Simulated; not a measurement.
## What K2AlInO4 (built on the sites of a database entry of KAlO2) distorts into

Which phase does K2AlInO4 (built on the sites of a database entry of KAlO2) fall into along its unstable mode, and how much energy does it gain?

Main program and level: unnamed code; DFT PBEsol, scalar-relativistic, plane waves, PseudoDojo norm-conserving pseudopotentials.

Report form: the programs' logs are mostly left out.

The structure was built from a prototype and need not be the compound's stable phase.

### 1. Starting point

It takes space group F-43m (No. 216, cubic). The conventional cell has a = 8.609 Å, b = 8.609 Å, c = 8.609 Å, α = 90.00°, β = 90.00°, γ = 90.00°. K has 12 O at 3.55 Å and 4 Al at 3.73 Å and 4 K at 3.73 Å nearest. Nearest to K lie 12 O at 3.59 Å and 4 K at 3.73 Å and 4 In at 3.73 Å. Nearest to Al lie 4 O at 1.73 Å. Nearest to In lie 4 O at 1.99 Å. Nearest to O lie 1 Al at 1.73 Å and 1 In at 1.99 Å and 6 K at 3.55 to 3.59 Å. Farther neighbours and most contacts between anions are not listed.

As a file:

```cif
data_structure
_symmetry_space_group_name_H-M 'F-43m'
_symmetry_Int_Tables_number 216
_cell_length_a 8.6088
_cell_length_b 8.6088
_cell_length_c 8.6088
_cell_angle_alpha 90.000
_cell_angle_beta 90.000
_cell_angle_gamma 90.000
_cell_volume 638.01
loop_
_atom_site_label
_atom_site_type_symbol
_atom_site_symmetry_multiplicity
_atom_site_Wyckoff_symbol
_atom_site_fract_x
_atom_site_fract_y
_atom_site_fract_z
_atom_site_occupancy
K1 K 4 a 0.00000 0.00000 0.00000 1
K2 K 4 d 0.25000 0.25000 0.75000 1
Al1 Al 4 c 0.25000 0.25000 0.25000 1
In1 In 4 b 0.50000 0.00000 0.00000 1
O1 O 16 e 0.13365 0.36635 0.13365 1
```

### 2. Modes at Γ

The cell comes from relaxations at this level that are not shown. The zone centre is the only wavevector solved here; it holds the modes that light can see, as far as symmetry allows. The response to a homogeneous field gives the Born charges and the dielectric tensor.

Contents of input.yaml:

```yaml
crystal:
  lattice:
    - [0.0, 4.3043933601, 4.3043933601]
    - [4.3043933601, 0.0, 4.3043933601]
    - [4.3043933601, 4.3043933601, 0.0]
  atoms:
    - { symbol: K, position: [0.0, 0.0, 0.0] }
    - { symbol: K, position: [0.25, 0.25, 0.25] }
    - { symbol: Al, position: [0.75, 0.75, 0.75] }
    - { symbol: In, position: [0.5, 0.5, 0.5] }
    - { symbol: O, position: [0.6336518226, 0.6336518226, 0.6336518226] }
    - { symbol: O, position: [0.0990445321, 0.6336518226, 0.6336518226] }
    - { symbol: O, position: [0.6336518226, 0.6336518226, 0.0990445321] }
    - { symbol: O, position: [0.6336518226, 0.0990445321, 0.6336518226] }
kpoints:
  mp_grid: { grid: [6, 6, 6] }
hamiltonian:
  xc: pbesol
  pseudopotentials: { kind: nc, accuracy: standard }
scf:
  occupations: { method: fixed }
output:
  eigenvalues: true
phonons:
  method: dfpt
  dielectric: true
  rigid_motions: translations
```

Command:

```
$ dft run input.yaml --threads 8 --pin off --max-ram 14336MiB --backend cpu --events-out ev --progress --plain --runs-dir out
```

Wall time 3.7 min (8 threads of Arm Neoverse V2, shared host); peak memory 7 GiB.

Numbers from this step:

| Property | Result |
| --- | --- |
| gap on the k-mesh | 1.901 eV |
| volume per atom | 19.94 Å³ |
| sum-rule residual before enforcement | 1.21e-4 eV/Å² |
| miss of the charge sum rule | 0.007744 e |
| estimated error of the dielectric tensor | 0.01038 |
| estimated error of the Born charges | 0.01726 e |
| point group | -43m |
| highest optical mode at the zone centre (no LO-TO term) | 906.3 cm⁻¹ |
| lowest optical zone-centre mode | -197.1 cm⁻¹ |
| mean high-frequency dielectric constant | 2.861 |
| largest Born charge (third of the trace) | 2.580 e |
| top of the zone-centre spectrum with the field | 927.8 cm⁻¹ |

Without the LO-TO term. Patterns of degenerate modes are one choice out of their space. Modes at Γ, with each element's share of the kinetic energy (negative means imaginary):

```
mode  frequency (cm⁻¹)  symmetry  K %  Al %  In %  O %
   1            -197.1        T1    0     0     0  100
   2            -197.1        T1    0     0     0  100
   3            -197.1        T1    0     0     0  100
   4             -87.8        T2   66     3     5   27
   5             -87.8        T2   66     3     5   27
   6             -87.8        T2   66     3     5   27
   7               0.0  acoustic   28    10    40   23
   8               0.0  acoustic   28    10    40   23
   9               0.0  acoustic   28    10    40   23
  10              59.4        T2  100     0     0    0
  11              59.4        T2  100     0     0    0
  12              59.4        T2  100     0     0    0
  13             180.5         E    0     0     0  100
  14             180.5         E    0     0     0  100
  15             192.0        T2    7     0    39   54
  16             192.0        T2    7     0    39   54
  17             192.0        T2    7     0    39   54
  18             437.8        T2    0    66    14   19
  19             437.8        T2    0    66    14   19
  20             437.8        T2    0    66    14   19
  21             866.5        T2    0    21     1   77
  22             866.5        T2    0    21     1   77
  23             866.5        T2    0    21     1   77
  24             906.3        A1    0     0     0  100
```

Displacements in mode 3 (-197.1 cm⁻¹), the largest set to 1:
```
K1   0.00  0.00  0.00
K2   0.00  0.00  0.00
Al3  0.00  0.00  0.00
In4  0.00  0.00  0.00
O5  -0.51  0.42  0.09
O6   0.51 -0.49  1.00
O7  -0.58  0.49 -0.09
O8   0.58 -0.42 -1.00
```

Displacements in mode 24 (906.3 cm⁻¹), the largest set to 1:
```
K1   0.00  0.00  0.00
K2   0.00  0.00  0.00
Al3  0.00  0.00  0.00
In4  0.00  0.00  0.00
O5  -1.00 -1.00 -1.00
O6  -1.00  1.00  1.00
O7   1.00  1.00 -1.00
O8   1.00 -1.00  1.00
```

Before it was imposed, the acoustic sum rule was missed by 1.2e-4 eV/Å² and the charge sum rule by 0.0077 e. Small misses are needed for a sound result but don't prove that mesh and cutoff are converged. The lowest optical mode is imaginary, 197.1i cm⁻¹, so the energy falls along it.

### 3. The mode frozen in, largest atomic shift 0 Å

The mode followed lies at Γ with frequency 197.1i cm⁻¹ and is 3-fold degenerate, the softest among the wavevectors solved. At small amplitude the distorted cell has space group no. 146 by a symmetry search on the positions. The undistorted cell that holds it gives the zero of energy on the same k mesh.

Edit input.yaml of step 2 so:

```diff
@@ -20,8 +20,6 @@
 scf:
-  occupations: { method: fixed }
+  occupations: { method: gaussian, width: 0.02 }
 output:
+  forces: true
+  stress: true
   eigenvalues: true
-phonons:
-  method: dfpt
-  dielectric: true
-  rigid_motions: translations
```

Elapsed: 5 s, on 8 threads; peak memory 1.4 GiB.

This step gave:

```
pressure                         : -8.00e-4 GPa
energy from the undistorted cell : 0 meV/atom
```

At this level the gap is 1.90 eV on the k-mesh of the self-consistent run, which can miss the band edges.

### 4. The mode frozen in, largest atomic shift 0.6 Å

The atoms are moved along the unstable eigenvector, the largest shift by 0.6 Å, with the cell fixed.

input.yaml, the sections that differ from step 3:

```yaml
crystal:
  lattice:
    - [0.0, 4.3043933601, 4.3043933601]
    - [4.3043933601, 0.0, 4.3043933601]
    - [4.3043933601, 4.3043933601, 0.0]
  atoms:
    - { symbol: K, position: [0.0, 0.0, 0.0] }
    - { symbol: K, position: [0.25, 0.25, 0.25] }
    - { symbol: Al, position: [0.75, 0.75, 0.75] }
    - { symbol: In, position: [0.5, 0.5, 0.5] }
    - { symbol: O, position: [0.6336518226, 0.5350864655, 0.7322171797] }
    - { symbol: O, position: [0.0990445321, 0.6336518226, 0.6336518226] }
    - { symbol: O, position: [0.6336518226, 0.7322171797, 0.0990445321] }
    - { symbol: O, position: [0.6336518226, 0.0990445321, 0.5350864655] }
# kpoints, hamiltonian, scf, output: as in step 3
```

Run time: 13 s. Hardware: 8 threads; peak memory 1.6 GiB.

This step gave:

- pressure: -5.942 GPa
- gap on the k-mesh: 1.972 eV
- energy from the undistorted cell: -70.96 meV/atom

The energy, extrapolated to zero smearing, is -70.96 meV/atom against the undistorted cell.

The run ends at a pressure of -5.94 GPa, with forces up to 0.98 eV/Å.

### 5. Energy along the mode, all amplitudes (two of the runs are shown above)

An imaginary frequency means negative curvature, so the energy should fall and then rise again as anharmonic terms take over.

This step gave:

* depth at the lowest point sampled: 70.96 meV/atom
* largest atomic shift at that point: 0.6 Å

The energy from the parent by largest atomic shift:

```
largest atomic shift (Å)  energy from the parent (meV/atom)
                   0.000                                  0
                   0.040                             -0.684
                   0.080                              -2.71
                   0.140                               -8.1
                   0.220                              -18.9
                   0.320                              -36.1
                   0.450                              -58.0
                   0.600                              -71.0
```

Displacement at unit largest shift by atom:

```
atom   x (Å)   y (Å)   z (Å)   size
  K1   0.000   0.000   0.000  0.000
  K2   0.000   0.000   0.000  0.000
 Al3   0.000   0.000   0.000  0.000
 In4   0.000   0.000   0.000  0.000
  O5   0.000   0.707  -0.707  1.000
  O6   0.000   0.000   0.000  0.000
  O7   0.707   0.000   0.707  1.000
  O8  -0.707  -0.707   0.000  1.000
```

The lowest of the steps tried is the last one, at 0.6 Å, 71.0 meV/atom below the parent; the bottom of the well need not coincide with a step.

### 6. Relaxation from the frozen mode

Starting from the lowest point found, all atoms and the cell are let go, so that strain and other modes of the same symmetry can join in.

Edit input.yaml of step 4 so:

```diff
@@ -20,3 +20,3 @@
 scf:
-  occupations: { method: gaussian, width: 0.02 }
+  occupations: { method: fixed }
 output:
@@ -25 +25,6 @@
   eigenvalues: true
+relax:
+  adjacent_minimum: "off"
+  f_tol: 0.002
+  max_steps: 120
+  cell: { stress_tol: 0.03 }
```

The job ended after 2.1 min (8 threads; peak memory 1.8 GiB).

The steps of the relaxation:

```
step  energy less that of the first step (eV)  largest force component (eV/Å)  pressure (GPa)  volume (Å³)
   1                                   0.0000                          0.5666           -5.94       159.50
   2                                  -0.6605                          0.4582           -2.40       143.26
   3                                  -0.7715                          0.3937            1.25       132.84
   4                                  -0.8414                          0.1243           -0.27       133.61
   5                                  -0.8472                          0.1597            0.03       133.26
   6                                  -0.8495                          0.0324           -0.02       133.92
   7                                  -0.8497                          0.0078            0.01       133.78
   8                                  -0.8497                          0.0065           -0.01       133.82
   9                                  -0.8497                          0.0007            0.00       133.80
 10*                                  -0.8487                          0.0007           -0.02       133.80
```

Relaxation steps marked * repeat the geometry before them on a plane-wave basis chosen anew for their cell, so energy and pressure can jump there.

Forces are held to the 3 operations that the run works with; a distortion that breaks them can't arise in this run.

```
conventional cell, symmetrised  before   after   change
                         a (Å)   6.087   5.615   -7.8 %
                         b (Å)   6.087   5.615   -7.8 %
                         c (Å)  14.911  14.699   -1.4 %
              volume (Å³/atom)   19.94   16.73  -16.1 %
```

The atoms that moved most (Å, as changes of fractional coordinates times the final cell):

```
atom      dx      dy      dz  length
  O8  -0.193  -0.198  -0.071   0.286
  O5   0.071   0.193  -0.198   0.286
  O7   0.198  -0.071   0.193   0.286
  K2  -0.068   0.068   0.068   0.117
 In4  -0.043   0.043   0.043   0.074
  K1   0.022  -0.022  -0.022   0.038
 Al3   0.018  -0.018  -0.018   0.031
  O6  -0.005   0.005   0.005   0.008
```

The relaxed structure:

```cif
data_structure
_symmetry_space_group_name_H-M 'P 1'
_symmetry_Int_Tables_number 1
_cell_length_a 5.8753
_cell_length_b 5.6153
_cell_length_c 5.6153
_cell_angle_alpha 60.000
_cell_angle_beta 61.453
_cell_angle_gamma 61.453
_cell_volume 133.80
loop_
_atom_site_label
_atom_site_type_symbol
_atom_site_fract_x
_atom_site_fract_y
_atom_site_fract_z
_atom_site_occupancy
K1 K 0.99228 0.00257 0.00257 1
K2 K 0.27386 0.24205 0.24205 1
Al3 Al 0.74369 0.75210 0.75210 1
In4 In 0.51518 0.49494 0.49494 1
O5 O 0.62477 0.49456 0.79020 1
O6 O 0.10069 0.63310 0.63310 1
O7 O 0.62477 0.79020 0.09048 1
O8 O 0.62477 0.09048 0.49456 1
```

Numbers from this step:

* pressure: -0.01953 GPa
* gap on the k-mesh: 2.475 eV
* volume per atom: 16.73 Å³

The distorted start has space group R3; the relaxation ends in R3.

### 7. The new phase in its own primitive cell

The relaxed structure is symmetrised, reduced to its primitive cell and relaxed tightly, as its phonons need.

Contents of input.yaml:

```yaml
crystal:
  lattice:
    - [2.8076572986, 1.6210016971, 4.8997980104]
    - [-2.8076572986, 1.6210016971, 4.8997980104]
    - [0.0, -3.2420033943, 4.8997980104]
  atoms:
    - { symbol: K, position: [0.0025743553, 0.0025743553, 0.0025743553] }
    - { symbol: K, position: [0.2420456523, 0.2420456523, 0.2420456523] }
    - { symbol: Al, position: [0.7521028626, 0.7521028626, 0.7521028626] }
    - { symbol: In, position: [0.4949401737, 0.4949401737, 0.4949401737] }
    - { symbol: O, position: [0.7902009608, 0.4945558733, 0.0904752269] }
    - { symbol: O, position: [0.6331048952, 0.6331048952, 0.6331048952] }
    - { symbol: O, position: [0.0904752269, 0.7902009608, 0.4945558733] }
    - { symbol: O, position: [0.4945558733, 0.0904752269, 0.7902009608] }
kpoints:
  mp_grid: { grid: [6, 6, 6] }
hamiltonian:
  xc: pbesol
  pseudopotentials: { kind: nc, accuracy: standard }
scf:
  occupations: { method: fixed }
output:
  forces: true
  stress: true
  eigenvalues: true
relax:
  adjacent_minimum: "off"
  f_tol: 0.001
  max_steps: 60
  cell: { stress_tol: 0.01 }
```

Elapsed: 61 s, on 8 threads; peak memory 1.6 GiB.

Little changed from the start: no atom moved by 0.005 Å and no cell edge by 0.1 %.

Numbers from this step:

```yaml
pressure: -0.001138 GPa
gap_on_the_k_mesh: 2.476 eV
volume_per_atom: 16.72 Å³
direct_gap_on_mesh: 2.538 eV
```

The largest force component left is 0.62 meV/Å and the pressure is -0.001 GPa, within the tolerances set. The cell now holds 16.72 Å³/atom.

### 8. What came out

* unstable mode of the parent: q = (0, 0, 0), 197i cm⁻¹
* depth at the lowest point sampled: 71.0 meV/atom
* largest atomic shift at that point: 0.6 Å
* space group reached (within 0.01 Å): R3
* energy gained over the parent (first relaxation, on the mesh of the frozen mode): 177 meV/atom
* volume per atom, phase reached: 16.7 Å³
* gap on the k-mesh, phase reached: 2.48 eV

What this shows: Along this mode the structure falls into R3, 177 meV/atom below the parent. At the parent's cell the well is 70.96 meV/atom deep on the steps tried, with its lowest point at a shift of 0.6 Å. That is the last step tried, so the steps alone don't bracket the bottom of the well. Relaxing atoms and cell changes the gain by +106.09 meV/atom against the lowest step (energies at zero smearing). The modes of the phase reached were not computed on this path. Of the 5 patterns followed to their end from this parent, this one ends 39.4 meV/atom above the lowest, I-4. Each path keeps the symmetry of its pattern, so a lower phase may lie along a pattern not tried. The starting cell was built on a prototype and not taken from a measurement, so the phase need not exist.

[Logs are printed without paths, hosts, clocks, repeated set-up lines and the standing remarks that a program may print on its own settings, such as how far it seeks lower states.]

[Hosts, paths, dates, database ids (printed as entryN), source tags and the programs' standing remarks are cut or masked in the printed files.]
